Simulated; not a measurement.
**Collinear magnetic orders of 1 ML Co on Mo(110), 2 substrate layers**

Does 1 ML Co on Mo(110), 2 substrate layers prefer parallel or opposed moments?

Method: PBE; plane-wave spin-polarised DFT, collinear, PAW, self-consistent single point; PAW set soft_1.

Most raw output is cut from this account.

### 1. The structure

The cell holds 3 atoms: 2 Mo and 1 Co. Its edges and angles: a = 2.725 Å, b = 2.725 Å, c = 18.311 Å, α = 90.0°, β = 90.0°, γ = 109.5°. pseudomorphic film on the measured substrate lattice, hard-sphere layer spacings, unrelaxed, 14 A of vacuum. Vacuum lies along c.

### 2. Start 1: ferro +

A self-consistent run from these starting moments shows which magnetic state they lead to.

All moments start parallel, the simplest order.

Input file input.yaml:

```yaml
crystal:
  lattice:
    - [1.573415, -2.225145, 0.0]
    - [1.573415, 2.225145, 0.0]
    - [0.0, 0.0, 18.310842]
  atoms:
    - { symbol: Mo, position: [0.0, 0.0, 0.382287] }
    - { symbol: Mo, position: [0.5, 0.5, 0.503808] }
    - { symbol: Co, position: [0.0, 0.0, 0.617713], spin: 2.0 }
magnetization:
  spin_polarized: true
kpoints:
  mp_grid: { grid: [14, 14, 1] }
hamiltonian:
  xc: pbe
  pseudopotentials: { kind: paw, paw: { folder: soft_1 } }
scf:
  occupations: { method: fermi_dirac, width: 0.1 }
  lower_state_search: "off"
checkpoint:
  write: ground.run
  compress: false
  write_wavefunctions: false
  write_every: 100000
output:
  write_density: true
  write_potential: true
  elf: true
  volumetric_format: npy
```

On the command line:

```
dft run input.yaml --threads 4 --pin off --max-ram 8192MiB --backend cpu --events-out ev --progress --plain --runs-dir out
```

It took 26 s on 4 threads of Arm Neoverse V1, shared host; peak memory 0.71 GiB; 1.7 min of CPU time.

Site moment by atom:

```
atom  site moment (μB)
 Mo1             -0.03
 Mo2              0.05
 Co3              1.81
```

The run ends ferromagnetic, with moments up to 1.81 μB.

Spin density in the ca plane at fractional y = 0.000, with atoms of Mo and Co within 0.2 Å of it.

Ten even steps from '0' (0.0 e/Å³) to '9' (4.8 e/Å³), each cell a mean:
```
00000000000000000000000000251000000000000000
00000000000000000000000000000000000000000000
00000000000000000000000000000000000000000000
00000000000000000000000000000000000000000000
00000000000000000000000000000000000000000000
00000000000000000000000000000000000000000000
00000000000000000000000000131000000000000000
00000000000000000000000000492000000000000000
```
Columns run along c (18.3 Å), rows up along a (2.7 Å). Atoms in or near the plane, at fractional coordinates: Mo at (0.38, 0.00), Co at (0.62, 0.00).

Valence density in the ca plane at fractional y = 0.000, with atoms of Mo and Co within 0.2 Å of it. It is the smooth field of the valence electrons, not physical close to the nuclei.

Ten steps, logarithmic in the rise over the least value, from '0' (0 e/Å³) to '9' (39 e/Å³), each cell a mean:
```
00000000000000146642111112786200000000000000
00000000000000134431111111453100000000000000
00000000000000012211111111111000000000000000
00000000000000011111111110110000000000000000
00000000000000011111111111111000000000000000
00000000000000023321111111232000000000000000
00000000000000135541111112675100000000000000
00000000000000146652111113897200000000000000
```
Columns run along c (18.3 Å), rows up along a (2.7 Å). Atoms in or near the plane, at fractional coordinates: Mo at (0.38, 0.00), Co at (0.62, 0.00).

ELF in the ca plane at fractional y = 0.000, with atoms of Mo and Co within 0.2 Å of it. It is the smooth field of the valence electrons, not physical close to the nuclei.

Ten even steps from '0' (0.00) to '9' (0.73), each cell a mean:
```
00000000000000388884554443585210000000000000
00000000000011258953543442343211000000000000
00000000000122335534544443222221000000000000
00000000000134554345544454334432000000000000
00000000000123444335544444223321000000000000
00000000000111247743543443233211000000000000
00000000000000279973543442464210000000000000
00000000000000397784554543696210000000000000
```
Columns run along c (18.3 Å), rows up along a (2.7 Å). Atoms in or near the plane, at fractional coordinates: Mo at (0.38, 0.00), Co at (0.62, 0.00).

### 3. Run 2 (antiferro q=(1/2,1/2,0) +−)

Wavevectors q are in fractions of the reciprocal vectors of the first cell as typed.

Opposed moments come next; the k mesh has the same density, so that energies compare.

The cell is doubled to 6 atoms to hold this order.

input.yaml, the sections that differ from step 2:

```yaml
crystal:
  lattice:
    - [3.14683, -4.45029, 0.0]
    - [3.14683, 0.0, 0.0]
    - [0.0, 0.0, 18.310842]
  atoms:
    - { symbol: Mo, position: [0.0, 0.0, 0.382287] }
    - { symbol: Mo, position: [0.5, 0.0, 0.382287] }
    - { symbol: Mo, position: [0.0, 0.5, 0.503808] }
    - { symbol: Mo, position: [0.5, 0.5, 0.503808] }
    - { symbol: Co, position: [0.0, 0.0, 0.617713], spin: 2.0 }
    - { symbol: Co, position: [0.5, 0.0, 0.617713], spin: -2.0 }
kpoints:
  mp_grid: { grid: [7, 14, 1] }
# magnetization, hamiltonian, scf, checkpoint: as in step 2
# output: removed
```

Wall time 22 s (4 threads); peak memory 0.92 GiB; 83 s of CPU time.

Site moment by atom:

```
atom  site moment (μB)
 Mo1              0.03
 Mo2             -0.03
 Mo3              0.02
 Mo4             -0.02
 Co5              1.56
 Co6             -1.56
```

The run ends antiferromagnetic, with moments up to 1.56 μB, 32.6 meV an atom above the first run in free energy.

### 4. Run 3 (antiferro q=(0,1/2,0) +−)

The density is converged from the given moments; the state reached depends on that start.

The cell is doubled to 6 atoms to hold this order.

This run holds the same structure in another cell (a 5.450 → 2.725 Å, b 3.147 → 5.450 Å, γ 54.7 → 109.5°).

input.yaml, the sections that differ from step 3:

```yaml
crystal:
  lattice:
    - [1.573415, -2.225145, 0.0]
    - [3.14683, 4.45029, 0.0]
    - [0.0, 0.0, 18.310842]
  atoms:
    - { symbol: Mo, position: [0.0, 0.0, 0.382287] }
    - { symbol: Mo, position: [0.0, 0.5, 0.382287] }
    - { symbol: Mo, position: [0.5, 0.25, 0.503808] }
    - { symbol: Mo, position: [0.5, 0.75, 0.503808] }
    - { symbol: Co, position: [0.0, 0.0, 0.617713], spin: 2.0 }
    - { symbol: Co, position: [0.0, 0.5, 0.617713], spin: -2.0 }
kpoints:
  mp_grid: { grid: [14, 7, 1] }
# magnetization, hamiltonian, scf, checkpoint: as in step 3
```

The job ended after 32 s (4 threads; peak memory 1.1 GiB).

Site moment by atom:

```
atom  site moment (μB)
 Mo1             -0.02
 Mo2              0.02
 Mo3              0.00
 Mo4              0.00
 Co5              1.69
 Co6             -1.69
```

The run ends antiferromagnetic, with moments up to 1.69 μB, 19.4 meV an atom above the first run in free energy.

### 5. Ranking

Lowest of the starts tried; no proof of the ground state. Ranking, by row:

```
               typed order        final state  order kept  energy over the lowest (meV an atom)  energy (meV a magnetic atom)  largest moment (μB)  net moment (μB a cell)  atoms
                   ferro +      ferromagnetic         yes                                     0                             0                1.806                   1.752      3
  antiferro q=(0,1/2,0) +-  antiferromagnetic         yes                                 19.42                         58.27                1.693                       0      6
antiferro q=(1/2,1/2,0) +-  antiferromagnetic         yes                                 32.59                         97.78                1.555                       0      6
```

### 6. Check by the couplings

Couplings from a run on the lowest state (constrained moments), the nearest shells, then any above a tenth of the largest J:

```
 pair  distance (Å)  mean J (meV)  range within the shell (meV)
Co–Co          2.73          14.5                             0
Co–Co          3.15         -1.56                             0
Co–Co          4.45        -0.178                             0
Co–Co          5.22        -0.687                             0
Co–Co          5.45        -0.767                             0
Co–Co          6.29         0.492                             0
Co–Co          6.86         0.273                             0
Co–Co          7.71         0.419                             0
```

With E = −Σ J e·e over ordered pairs, summed pair by pair out to 8.18 Å, the orders cost (meV a magnetic atom):

```
               typed order  self-consistent  from the couplings
                   ferro +              0.0                 0.0
  antiferro q=(0,1/2,0) +-             58.3                52.2
antiferro q=(1/2,1/2,0) +-             97.8               111.6
```

### 7. Summary of results

```yaml
lowest_state_found: ferromagnetic (typed ferro +)
largest_site_moment_in_that_state: 1.81 μB
net_moment_a_cell_in_that_state: 1.75 μB
next_state: antiferromagnetic, 58.3 meV a magnetic atom higher
```

Of the runs that finished, the ferromagnetic state from the start «ferro +» lies lowest, with moments up to 1.81 μB, 58 meV a magnetic atom below the next, an antiferromagnetic state. The couplings rank the orders as the self-consistent runs do; the largest miss is 13.8 meV, on an order at 97.8 meV.

To bear in mind: Only free energies at a smearing of 0.1 eV are compared; with states at the Fermi level the differences shift at zero width. Only 3 distinct collinear end states were compared; further patterns, canted and longer-period orders are not in the ranking. The program's own search for lower states was off in the run that this rests on.

[Logs and program files are shortened in this print: banners, set-up blocks, solver, clock and traceback lines can be left out without a mark of their own.]

[Logs are printed without paths, hosts, clocks, repeated set-up lines and the standing remarks that a program may print on its own settings, such as how far it seeks lower states.]

[Hosts, paths, dates, database ids (printed as entryN), source tags and the programs' standing remarks are cut or masked in the printed files.]

[Where a cell is said to come from a database of computed structures, the database is the Materials Project.]
